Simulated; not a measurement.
# Simulated STM of Ta(110)-(2x2)-La surface alloy

What would an STM show on Ta(110)-(2x2)-La surface alloy at several biases?

Calculated with an electronic-structure code; plane-wave DFT, PBE, built-in PAW, in the first sound run; inputs show where later runs differ.

## (1) Set-up

The cell holds 16 atoms: 15 Ta and 1 La. Its edges and angles: a = 5.733 Å, b = 5.733 Å, c = 24.914 Å, α = 90.0°, β = 90.0°, γ = 70.5°. Vacuum lies along c.

## (2) Relaxation

The structure is relaxed first, because levels and dipoles at a surface follow the positions of the outer atoms.

Contents of input.yaml:

```yaml
crystal:
  lattice:
    - [5.7330881731, 0.0, 0.0]
    - [1.911029391, 5.4052073657, 0.0]
    - [0.0, 0.0, 24.9135703372]
  atoms:
    - { symbol: Ta, position: [0.0, 0.0, 0.3411795212] }
    - { symbol: Ta, position: [0.0, 0.5, 0.3411795212] }
    - { symbol: Ta, position: [0.5, 0.0, 0.3411795212] }
    - { symbol: Ta, position: [0.5, 0.5, 0.3411795212] }
    - { symbol: Ta, position: [0.25, 0.25, 0.435125247] }
    - { symbol: Ta, position: [0.25, 0.75, 0.435125247] }
    - { symbol: Ta, position: [0.75, 0.25, 0.435125247] }
    - { symbol: Ta, position: [0.75, 0.75, 0.435125247] }
    - { symbol: Ta, position: [0.0, 0.0, 0.5290709727] }
    - { symbol: Ta, position: [0.0, 0.5, 0.5290709727] }
    - { symbol: Ta, position: [0.5, 0.0, 0.5290709727] }
    - { symbol: Ta, position: [0.5, 0.5, 0.5290709727] }
    - { symbol: Ta, position: [0.25, 0.25, 0.6230166984] }
    - { symbol: Ta, position: [0.25, 0.75, 0.6230166984] }
    - { symbol: Ta, position: [0.75, 0.25, 0.6230166984] }
    - { symbol: La, position: [0.75, 0.75, 0.6588204788] }
kpoints:
  mp_grid: { grid: [5, 5, 1] }
hamiltonian:
  xc: pbe
scf:
  occupations: { method: fermi_dirac, width: 0.1 }
  convergence: { dr2_threshold: 1.0e-08 }
efield:
  axis: 3
  dipole_correction: true
  ramp_position: 0.97
  ramp_width: 0.06
relax:
  f_tol: 0.015
  max_steps: 90
  constraints: [{ sites: [0, 1, 2, 3, 4, 5, 6, 7] }]
output:
  write_potential: true
  write_density: true
  volumetric_format: npy
```

On the command line:

```bash
$ dft run input.yaml --threads 4 --pin off --max-ram 12288MiB --backend cpu --events-out ev --progress --plain --runs-dir out
```

Numbers of over 12 decimals in the logs are rounded to 6 here.

The program printed:

```text
Engine: dft, x86_64-unknown-linux-gnu
Pseudopotentials: kind: paw
Pseudopotential: Ta, paw, valence charge 13, recommended cutoff 420 eV (normal), Ta.paw
Pseudopotential: La, paw, valence charge 11, recommended cutoff 420 eV (normal), La.paw
Functional definition: PBE
  parameter kappa = 0.804
  parameter beta = 0.066725
  exchange = pbe_x(kappa = kappa, mu = beta*pi^2/3)
  correlation = pbe_c(beta = beta)
Crystal: 16 atoms, lattice volume = 772.035 Å³
Basis set: ecut = 420 eV, 15131 PW (Γ), exchange–correlation on 80×80×360 points (8 copies of the dense FFT grid, shifted against one another)
Bands: 124, of which v1, the nominal top of the filled ones, is band 103 counted from 1 (102 counted from 0)
Symmetry: 4 space group operations
Space group: Cmm2 (ITA 35), of the structure as read, at distance tolerance 9.2e-5 Å
k-points: 9 of 25
Non-local potential: Ta, projectors of the file, l = 0: 3, l = 1: 2, l = 2: 2, l = 3: 1
Non-local potential: La, projectors of the file, l = 0: 3, l = 1: 2, l = 2: 2, l = 3: 3
PAW form: soft (Blöchl's): semilocal exchange-correlation on the pseudo side does not see the compensation charge
PAW one-centre angular grid: Ta, 590 points (default); XC on 64 Gauss nodes
PAW one-centre angular grid: La, 590 points (default); XC on 64 Gauss nodes
Initial density: superposition of atomic densities (neutral atoms: chi_scale 0, normalization atom), corrected by the library's trained network
Initial wavefunctions: pseudopotential atomic-orbital guess
Functional: x = pbe(κ = 0.804, μ = 0.219515), c = pbe(β = 0.066725)
SCF iter   1: F=—  HF=-155225.398283 eV  |F-HF|=—  |Δ(HF+E_count)|=         —  Δρ=4.03e-3  dr2=8.93e-1  ethr=1.77e-3  p=0.218 e·Å  D=5.12e-2 V/Å  ΔV_dip=-1.28 eV  dr2_dipole=1.53e-4  V_vac-E_F(+/−)=3.67/4.95 eV  ⟨swp⟩=11.1  Hψ=5823  notcnv=0
efield: sawtooth ramp at fractional position 0.9700 (set: `efield.ramp_position`, or a place that a band, a saddle search or an elastic batch's reference lends), width 0.0600; the density the first Hamiltonian is built on has a dipole p = 0.218 e·Å; the dipole correction subtracts the counter field D = 5.12e-2 V/Å, which shifts the + side's vacuum level by -1.28 eV against the − side's; the planar-averaged density in the ramp window peaks in size at 2.2e-5 e/Å³
preconditioner: auto → LDOS  [metal: Δε(μ)=0.032 eV  Ē_g=4.408 eV  σ=0.100 eV  W_gap=0.08  n_scr=120 (ndim 8)  ℏωp=12.2 eV  f_vac=0.530  D(μ)=19.81/eV (n_scr^D=120)  β→1.0]
SCF iter   2: F=—  HF=-155225.358781 eV  |F-HF|=—  |Δ(HF+E_count)|=   3.95e-2  Δρ=1.35e-3  dr2=2.98e-2  ethr=4.33e-4  p=0.239 e·Å  D=5.60e-2 V/Å  ΔV_dip=-1.39 eV  dr2_dipole=4.30e-4  V_vac-E_F(+/−)=3.39/4.79 eV  ⟨swp⟩=3.3  Hψ=1556  notcnv=0
SCF iter   3: F=—  HF=-155225.361234 eV  |F-HF|=—  |Δ(HF+E_count)|=   2.45e-3  Δρ=3.22e-4  dr2=1.67e-3  ethr=1.44e-5  p=0.242 e·Å  D=5.68e-2 V/Å  ΔV_dip=-1.41 eV  dr2_dipole=2.13e-4  V_vac-E_F(+/−)=3.40/4.81 eV  ⟨swp⟩=2.2  Hψ=1738  notcnv=0
SCF iter   4: F=—  HF=-155225.361524 eV  |F-HF|=—  |Δ(HF+E_count)|=   2.89e-4  Δρ=1.05e-4  dr2=2.19e-4  ethr=8.10e-7  p=0.242 e·Å  D=5.68e-2 V/Å  ΔV_dip=-1.41 eV  dr2_dipole=1.24e-5  V_vac-E_F(+/−)=3.39/4.81 eV  ⟨swp⟩=2.8  Hψ=2109  notcnv=0
SCF iter   5: F=—  HF=-155225.361548 eV  |F-HF|=—  |Δ(HF+E_count)|=   2.44e-5  Δρ=3.69e-5  dr2=1.39e-5  ethr=1.07e-7  p=0.243 e·Å  D=5.70e-2 V/Å  ΔV_dip=-1.42 eV  dr2_dipole=7.09e-8  V_vac-E_F(+/−)=3.39/4.81 eV  ⟨swp⟩=2.6  Hψ=2017  notcnv=0
SCF iter   6: F=—  HF=-155225.361071 eV  |F-HF|=—  |Δ(HF+E_count)|=   4.77e-4  Δρ=9.81e-6  dr2=1.60e-6  ethr=6.73e-9  p=0.243 e·Å  D=5.70e-2 V/Å  ΔV_dip=-1.42 eV  dr2_dipole=1.28e-7  V_vac-E_F(+/−)=3.39/4.81 eV  ⟨swp⟩=2.4  Hψ=2113  notcnv=0
SCF iter   7: F=—  HF=-155225.361071 eV  |F-HF|=—  |Δ(HF+E_count)|=   7.42e-7  Δρ=3.38e-6  dr2=1.79e-7  ethr=7.75e-10  p=0.243 e·Å  D=5.70e-2 V/Å  ΔV_dip=-1.42 eV  dr2_dipole=2.75e-11  V_vac-E_F(+/−)=3.39/4.81 eV  ⟨swp⟩=2.2  Hψ=1576  notcnv=0
SCF iter   8: F=—  HF=-155225.361072 eV  |F-HF|=—  |Δ(HF+E_count)|=   8.12e-8  Δρ=9.62e-7  dr2=1.64e-8  ethr=8.70e-11  p=0.243 e·Å  D=5.70e-2 V/Å  ΔV_dip=-1.42 eV  dr2_dipole=1.61e-9  V_vac-E_F(+/−)=3.39/4.81 eV  ⟨swp⟩=3.0  Hψ=2134  notcnv=0
SCF iter   9: F=-155225.361072 eV  HF=-155225.361072 eV  |F-HF|=1.28e-9  |Δ(HF+E_count)|=   2.92e-8  Δρ=3.07e-7  dr2=1.43e-9  ethr=4.85e-12  p=0.243 e·Å  D=5.70e-2 V/Å  ΔV_dip=-1.42 eV  dr2_dipole=9.49e-12  V_vac-E_F(+/−)=3.39/4.81 eV  ⟨swp⟩=11.0  Hψ=8344  notcnv=0
SCF 1 converged in 9 iterations: F = -155225.361072 eV  dr2 = 1.43e-9
  greatest PAW one-centre occupation: 1.000 electrons in one spin orbital (limit 2), on the Ta atom at site 12 (counted from 0), in its partial waves of l = 0
relax step   1: F+E_penalty+E_count = -155225.36107159 eV  Δ(F+E_penalty+E_count) = +0.000e0 eV  max|allowed force component| = 1.091e0 eV/Å  Δτ_max = 0.0000 Å  (9 SCF iters, accepted)
Initial density: handed on by an earlier stage of this run
Initial wavefunctions: those handed on with the density
iter 1 solved again at ethr=1.50e-3 eV; its pass at ethr=3.10e-3 eV (dr2=3.10e0 eV) is discarded
SCF iter   1: F=—  HF=-155225.924668 eV  |F-HF|=—  |Δ(HF+E_count)|=         —  Δρ=8.79e-3  dr2=3.31e0  ethr=1.50e-3  p=0.243 e·Å  D=5.70e-2 V/Å  ΔV_dip=-1.42 eV  dr2_dipole=3.70e-2  V_vac-E_F(+/−)=3.39/4.81 eV  ⟨swp⟩=1.3  Hψ=3837  notcnv=0
efield: sawtooth ramp at fractional position 0.9700 (set: `efield.ramp_position`, or a place that a band, a saddle search or an elastic batch's reference lends), width 0.0600; the density the first Hamiltonian is built on has a dipole p = 0.243 e·Å; the dipole correction subtracts the counter field D = 5.70e-2 V/Å, which shifts the + side's vacuum level by -1.42 eV against the − side's; the planar-averaged density in the ramp window peaks in size at 9.0e-6 e/Å³
preconditioner: auto → LDOS  [metal: Δε(μ)=0.014 eV  Ē_g=4.470 eV  σ=0.100 eV  W_gap=0.04  n_scr=120 (ndim 8)  ℏωp=12.2 eV  f_vac=0.532  D(μ)=18.65/eV (n_scr^D=108)  β→1.0]
SCF iter   2: F=—  HF=-155225.689671 eV  |F-HF|=—  |Δ(HF+E_count)|=   2.35e-1  Δρ=5.15e-3  dr2=7.77e-1  ethr=1.50e-3  p=0.316 e·Å  D=7.40e-2 V/Å  ΔV_dip=-1.84 eV  dr2_dipole=3.24e-2  V_vac-E_F(+/−)=2.95/4.79 eV  ⟨swp⟩=5.6  Hψ=2610  notcnv=1
SCF iter   3: F=—  HF=-155225.581404 eV  |F-HF|=—  |Δ(HF+E_count)|=   1.08e-1  Δρ=1.32e-3  dr2=5.87e-2  ethr=3.77e-4  p=0.289 e·Å  D=6.79e-2 V/Å  ΔV_dip=-1.69 eV  dr2_dipole=7.55e-4  V_vac-E_F(+/−)=3.10/4.79 eV  ⟨swp⟩=3.8  Hψ=2297  notcnv=0
[...]
SCF 3 converged in 9 iterations: F = -155225.616881 eV  dr2 = 3.44e-9
relax step   3: F+E_penalty+E_count = -155225.61688052 eV  Δ(F+E_penalty+E_count) = -4.335e-2 eV  max|allowed force component| = 2.399e-1 eV/Å  Δτ_max = 0.0985 Å  (9 SCF iters, accepted)
[...]
relax step   4: F+E_penalty+E_count = -155225.63032727 eV  Δ(F+E_penalty+E_count) = -1.345e-2 eV  max|allowed force component| = 2.983e-2 eV/Å  Δτ_max = 0.0426 Å  (8 SCF iters, accepted)
SCF iter   1: F=—  HF=-155225.631220 eV  |F-HF|=—  |Δ(HF+E_count)|=         —  Δρ=3.06e-4  dr2=5.13e-3  ethr=6.64e-5  p=0.294 e·Å  D=6.90e-2 V/Å  ΔV_dip=-1.72 eV  dr2_dipole=5.61e-5  V_vac-E_F(+/−)=3.08/4.80 eV  ⟨swp⟩=1.7  Hψ=1431  notcnv=0
efield: sawtooth ramp at fractional position 0.9700 (set: `efield.ramp_position`, or a place that a band, a saddle search or an elastic batch's reference lends), width 0.0600; the density the first Hamiltonian is built on has a dipole p = 0.294 e·Å; the dipole correction subtracts the counter field D = 6.90e-2 V/Å, which shifts the + side's vacuum level by -1.72 eV against the − side's; the planar-averaged density in the ramp window peaks in size at 7.6e-6 e/Å³
preconditioner: auto → LDOS  [metal: Δε(μ)=0.042 eV  Ē_g=4.388 eV  σ=0.100 eV  W_gap=0.11  n_scr=120 (ndim 8)  ℏωp=12.2 eV  f_vac=0.532  D(μ)=19.18/eV (n_scr^D=116)  β→1.0]
SCF iter   2: F=—  HF=-155225.631037 eV  |F-HF|=—  |Δ(HF+E_count)|=   1.83e-4  Δρ=1.35e-4  dr2=4.85e-4  ethr=2.49e-6  p=0.295 e·Å  D=6.92e-2 V/Å  ΔV_dip=-1.72 eV  dr2_dipole=2.24e-5  V_vac-E_F(+/−)=3.07/4.80 eV  ⟨swp⟩=2.0  Hψ=1600  notcnv=0
SCF iter   3: F=—  HF=-155225.631013 eV  |F-HF|=—  |Δ(HF+E_count)|=   2.32e-5  Δρ=5.69e-5  dr2=1.27e-4  ethr=2.36e-7  p=0.294 e·Å  D=6.90e-2 V/Å  ΔV_dip=-1.72 eV  dr2_dipole=7.23e-6  V_vac-E_F(+/−)=3.08/4.80 eV  ⟨swp⟩=2.7  Hψ=1931  notcnv=0
SCF iter   4: F=—  HF=-155225.631000 eV  |F-HF|=—  |Δ(HF+E_count)|=   1.37e-5  Δρ=1.40e-5  dr2=6.89e-6  ethr=6.14e-8  p=0.295 e·Å  D=6.90e-2 V/Å  ΔV_dip=-1.72 eV  dr2_dipole=3.18e-7  V_vac-E_F(+/−)=3.08/4.80 eV  ⟨swp⟩=2.0  Hψ=1490  notcnv=0
SCF iter   5: F=—  HF=-155225.630528 eV  |F-HF|=—  |Δ(HF+E_count)|=   4.72e-4  Δρ=4.81e-6  dr2=5.57e-7  ethr=3.35e-9  p=0.295 e·Å  D=6.90e-2 V/Å  ΔV_dip=-1.72 eV  dr2_dipole=8.45e-9  V_vac-E_F(+/−)=3.08/4.80 eV  ⟨swp⟩=2.0  Hψ=1576  notcnv=0
SCF iter   6: F=—  HF=-155225.630528 eV  |F-HF|=—  |Δ(HF+E_count)|=   1.50e-7  Δρ=1.37e-6  dr2=2.49e-8  ethr=2.70e-10  p=0.295 e·Å  D=6.90e-2 V/Å  ΔV_dip=-1.72 eV  dr2_dipole=8.65e-10  V_vac-E_F(+/−)=3.08/4.80 eV  ⟨swp⟩=2.1  Hψ=1597  notcnv=0
SCF iter   7: F=-155225.630528 eV  HF=-155225.630528 eV  |F-HF|=2.33e-10  |Δ(HF+E_count)|=   3.89e-8  Δρ=4.16e-7  dr2=4.57e-9  ethr=4.85e-12  p=0.295 e·Å  D=6.90e-2 V/Å  ΔV_dip=-1.72 eV  dr2_dipole=1.19e-9  V_vac-E_F(+/−)=3.08/4.80 eV  ⟨swp⟩=11.2  Hψ=8656  notcnv=0
SCF 5 converged in 7 iterations: F = -155225.630528 eV  dr2 = 4.57e-9
relax step   5: F+E_penalty+E_count = -155225.63052794 eV  Δ(F+E_penalty+E_count) = -2.007e-4 eV  max|allowed force component| = 1.095e-2 eV/Å  Δτ_max = 0.0081 Å  (7 SCF iters, accepted)
NSCF: frozen V_eff on 9 k-points
the band table was solved once a step of the walk had ended and its energy, with any forces and stress, was formed, with the checks that follow a solve (5298 applications of the Hamiltonian). They found nothing against the state; the energy, forces and stress were not computed again (output.eigenvalues in the input reference)
WARN: The output density's exchange-correlation potential varies sharply where the density is thin. Do not read a vacuum level from v_tot or v_xc, or from such a field of the output density. On a cell that repeats whose density bears no net charge and no dipole along the vacuum's axis use v_es (v_loc + v_h of the components); under efield.dipole_correction with no amplitude use v_es + v_field, which holds any externa [...]
SCF converged after 7 iterations
Free energy (F): -155225.630528 eV
Harris-Foulkes:  -155225.630528 eV  (|F-HF|=2.33e-10)
Internal energy: -155224.987002 eV  (E = F + TS)
E sigma→0 (E₀):  -155225.308765 eV
Entropy (-TS):   -0.643526 eV (-40.220 meV/atom)
Fermi energy:    4.816546 eV
Dipole field:    D = 0.069015 V/Å  (p = 0.294454 e·Å, saw-weighted, corrected)
Work function:   Φ+ = 3.0784 eV   Φ− = 4.7979 eV
Levels:          The Fermi level and band energies are counted from a zero that moves with the ramp; work functions are not
--- Per-component energies (eV) ---
  E_band       = -4385.836842
  E_kinetic    = 5663.020963
  E_local      = -211469.117577  (includes V_loc(G=0)·N_el)
  E_nonlocal   = 320.020494
  E_hartree    = 103019.822124
  E_xc         = -3403.560653
  E_vxc        = -3191.437089  (∫ρ·V_xc dr)
  E_paw        = -131363.945457  (= ΣΔE_a)
  E_vpaw       = -1754.468750  (= ΣTr[D̂ρ^β])
  E_aug_tail   = 0.002150  (compensation charges beyond the density's cutoff)
  E_efield     = 0.010161  (sawtooth field / dipole correction)
  E_vefield    = 6.495709  (∫n·V_field dr)
  E_ewald      = 82008.760793
  E_smearing   = -0.643526  (= −TS)
  E_closure    = 0.000000  (closes the sum)
  Σ components = -155225.630528   (vs F -155225.630528, Δ=0.00e0)
--- Forces (eV/Å), atoms counted from 1 ---
  atom   1  Ta    -0.03371372    -0.02383920     0.43563582
  atom   2  Ta     0.01975032    -0.02793117     0.46927362
  atom   3  Ta    -0.01975032     0.02793117     0.46927362
  atom   4  Ta     0.03371372     0.02383920     0.43563582
  atom   5  Ta    -0.00000000     0.00000000    -0.32928924
  atom   6  Ta     0.00000000     0.00000000    -0.59382590
  atom   7  Ta     0.00000000     0.00000000    -0.59382590
  atom   8  Ta     0.00000000    -0.00000000    -0.29594626
  atom   9  Ta     0.00161763     0.00114384    -0.00590908
  atom  10  Ta     0.00248056    -0.00350805     0.00160346
  atom  11  Ta    -0.00248056     0.00350805     0.00160346
  atom  12  Ta    -0.00161763    -0.00114384    -0.00590908
  atom  13  Ta     0.00000000    -0.00000000     0.01095392
  atom  14  Ta     0.00000000     0.00000000    -0.00074945
  atom  15  Ta     0.00000000     0.00000000    -0.00074945
  atom  16  La     0.00000000     0.00000000     0.00227719
  max |Σ_I F_I| component: 5.25e-5 eV/Å
--- Band table (eV; the first three rows and the last of 9) ---
  k-point 0: bands = [... 99 lower, 4.9290, 5.0803, 5.0920, 5.1771, 5.3631, 5.6081, 5.8092, 5.8803, ... 17 higher]
  k-point 1: bands = [... 99 lower, 4.6831, 4.7911, 4.9318, 5.0438, 5.1701, 5.2826, 5.3826, 5.4854, ... 17 higher]
  k-point 2: bands = [... 99 lower, 4.4007, 4.4964, 4.5216, 4.5775, 4.6096, 4.6541, 4.7216, 5.0407, ... 17 higher]
  k-point 8: bands = [... 99 lower, 4.4822, 4.5948, 4.5999, 4.7036, 4.7164, 5.0637, 5.0888, 5.2331, ... 17 higher]
--- Relaxed structure (5 steps of the walk, 5 accepted, 0 SCFs on fresh bases) ---
  F+E_penalty+E_count = -155225.63052794 eV   max|allowed force component| = 1.095e-2 eV/Å
  atoms:
    - { symbol: Ta, position: [0.0, 0.0, 0.341180] }
    - { symbol: Ta, position: [0.0, 0.500000, 0.341180] }
    - { symbol: Ta, position: [0.500000, 0.0, 0.341180] }
    - { symbol: Ta, position: [0.500000, 0.5, 0.341180] }
    - { symbol: Ta, position: [0.250000, 0.25, 0.435125] }
    - { symbol: Ta, position: [0.250000, 0.75, 0.435125] }
    - { symbol: Ta, position: [0.750000, 0.25, 0.435125] }
    - { symbol: Ta, position: [0.750000, 0.750000, 0.435125] }
    - { symbol: Ta, position: [-0.00077701, -0.00077701, 0.527679] }
    - { symbol: Ta, position: [0.00278672, 0.497213, 0.531597] }
    - { symbol: Ta, position: [0.497213, 0.00278672, 0.531597] }
    - { symbol: Ta, position: [0.500777, 0.500777, 0.527679] }
    - { symbol: Ta, position: [0.250000, 0.25, 0.621478] }
    - { symbol: Ta, position: [0.250000, 0.75, 0.615091] }
    - { symbol: Ta, position: [0.750000, 0.25, 0.615091] }
    - { symbol: La, position: [0.750000, 0.750000, 0.659394] }
```

Run time: 95 s. Hardware: 4 threads of Intel Xeon Platinum 8488C (Sapphire Rapids), shared host; peak memory 2.3 GiB; 6 min of CPU time.

Relaxation path:

```tsv
step	energy less that of the first step (eV)	largest force component (eV/Å)
1	0.0000	1.0913
2	-0.2125	0.7095
3	-0.2558	0.2399
4	-0.2693	0.0298
5	-0.2695	0.0110
```

Forces are held to the 4 operations that the run works with; a distortion that breaks them can't arise in this run.

The atoms that moved most (Å):

```tsv
atom	dx	dy	dz	length
Ta14	0.000	0.000	-0.197	0.197
Ta15	0.000	0.000	-0.197	0.197
Ta10	0.011	-0.015	0.063	0.066
Ta11	-0.011	0.015	0.063	0.066
Ta13	0.000	0.000	-0.038	0.038
Ta9	-0.006	-0.004	-0.035	0.035
Ta12	0.006	0.004	-0.035	0.035
La16	0.000	0.000	0.014	0.014
```

Numbers from this step:

```
energy at zero smearing        : -155225.3088 eV
work function, upper face      : 3.078 eV
work function, lower face      : 4.798 eV
dipole along the normal        : 0.2945 e·Å
step between the vacuum levels : -1.719 eV
```

The relaxation took 5 steps and lowered the energy by 0.27 eV; the largest force on the free atoms ends at 0.011 eV/Å.

The work function of the upper face is 3.08 eV.

[end of part 1 of 4]

[Logs are printed without paths, hosts, clocks, repeated set-up lines and the standing remarks that a program may print on its own settings, such as how far it seeks lower states.]

[Hosts, paths, dates, database ids (printed as entryN), source tags and the programs' standing remarks are cut or masked in the printed files.]
